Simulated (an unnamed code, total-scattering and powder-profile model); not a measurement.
# What does this PDF say?

The sample is crystalline Zn3Br. G(r) = 4πr[ρ(r) − ρ₀] is calculated in real space: each pair gives a Gaussian of variance (Ui + Uj)(1 − δ₂/r² + Qbroad²r²) and weight bi bj/⟨b⟩², damped by exp(−(Qdamp r)²/2) and cut at Qmax. Settings: neutron weights, Uiso Br 0.0055, Zn 0.0057 Å², Qmax 40 Å⁻¹, Qdamp 0.017 Å⁻¹, Qbroad 0.017 Å⁻¹, δ₂ 1 Å², r up to 20.0 Å.

```text
 0.90  -0.54   1.00  -0.60   1.10  -0.66   1.20  -0.72
 1.30  -0.78   1.40  -0.84   1.50  -0.90   1.60  -0.96
 1.70  -1.02   1.80  -1.08   1.90  -1.14   2.00  -1.20
 2.10  -1.26   2.20  -1.32   2.30  -1.38   2.40  -1.35
 2.50  -0.49   2.60   2.53   2.70   4.32   2.80   1.42
 2.90  -1.16   3.00  -1.76   3.10  -1.84   3.20  -1.63
 3.30   0.34   3.40   5.17   3.50   6.52   3.60   2.35
 3.70   1.04   3.80   1.88   3.90   0.20   4.00  -1.79
 4.10  -2.40   4.20  -2.51   4.30  -2.57   4.40  -2.63
 4.50  -2.69   4.60  -2.75   4.70  -2.81   4.80  -2.82
 4.90  -2.15   5.00   1.59   5.10   7.84   5.20   7.83
 5.30   2.94   5.40   0.11   5.50  -1.87   5.60  -2.87
 5.70  -2.51   5.80  -1.44   5.90   0.31   6.00   1.65
 6.10  -0.04   6.20  -1.04   6.30   2.65   6.40   5.60
 6.50   1.85   6.60  -2.49   6.70  -3.49   6.80  -2.15
 6.90  -0.04   7.00  -0.59   7.10  -2.89   7.20  -3.45
 7.30  -0.87   7.40   3.44   7.50   3.58   7.60   0.01
 7.70  -2.39   7.80  -1.96   7.90  -0.32   8.00  -0.54
 8.10  -1.50   8.20   1.19   8.30   8.50   8.40  10.25
 8.50   3.89   8.60  -1.94   8.70  -4.06   8.80  -3.20
 8.90  -1.98   9.00  -3.04   9.10  -4.73   9.20  -5.36
 9.30  -5.33   9.40  -4.31   9.50  -0.98   9.60   3.89
 9.70   5.73   9.80   5.18   9.90   6.73  10.00   3.98
10.10  -1.27  10.20  -0.99  10.30   1.39  10.40   0.48
10.50  -0.87  10.60   0.13  10.70  -0.47  10.80  -3.23
10.90  -3.61  11.00  -0.11  11.10   2.24  11.20   1.32
11.30   0.28  11.40  -2.05  11.50  -4.01  11.60  -2.82
11.70  -0.43  11.80   1.21
```
(pairs of r in Å and G in Å⁻²)

**Question.** Assign the peaks at low r and give the coordination.

| maximum (Å) | G (Å⁻²) | heaviest pairs near it |
| --- | --- | --- |
| 2.69 | 4.4 | Br–Zn 2.686 Å, 4 per Br on average; Zn–Zn 2.686 Å, 2.7 per Zn on average |
| 3.47 | 6.9 | Br–Zn 3.468 Å, 8 per Br on average; Zn–Zn 3.468 Å, 5.3 per Zn on average |
| 3.79 | 1.9 | Zn–Zn 3.799 Å, 4 per Zn on average; Br–Br 3.799 Å, 4 per Br on average |

Weights bi bj/⟨b⟩² an atom pair: Br–Br 1.30, Br–Zn 1.09, Zn–Zn 0.91.

Some elements scatter nearly alike (Br and Zn), so their split among the neighbours comes from the model, not from G(r).

Below the shortest distance G follows −4πρ₀r with ρ₀ = 0.0478 Å⁻³, a slope of -0.600 Å⁻³. The cut at Qmax adds ripples of period 2π/Qmax = 0.16 Å.

The structure:

Space group I4/mmm (no. 139), a = 3.7991 Å, c = 11.6056 Å.

```
site  atom    x    y    z
  2a    Br    0    0    0
  2b    Zn  1/2  1/2    0
  4d    Zn  1/2    0  1/4
```

The structure is made up (other elements in a known structure type) and was relaxed with DFT (r2SCAN) in that symmetry; it need not be stable.

Run time: 58 s on 4 threads of AMD EPYC 7B13 (Zen 3), shared host (unnamed code, cell relaxation, r2SCAN, Zn3Br, 4 atoms, k-mesh 8×8×8, cutoff 500 eV).

[Logs are printed without paths, hosts, clocks, repeated set-up lines and the standing remarks that a program may print on its own settings, such as how far it seeks lower states.]

[A formula made up here can match a known compound.]
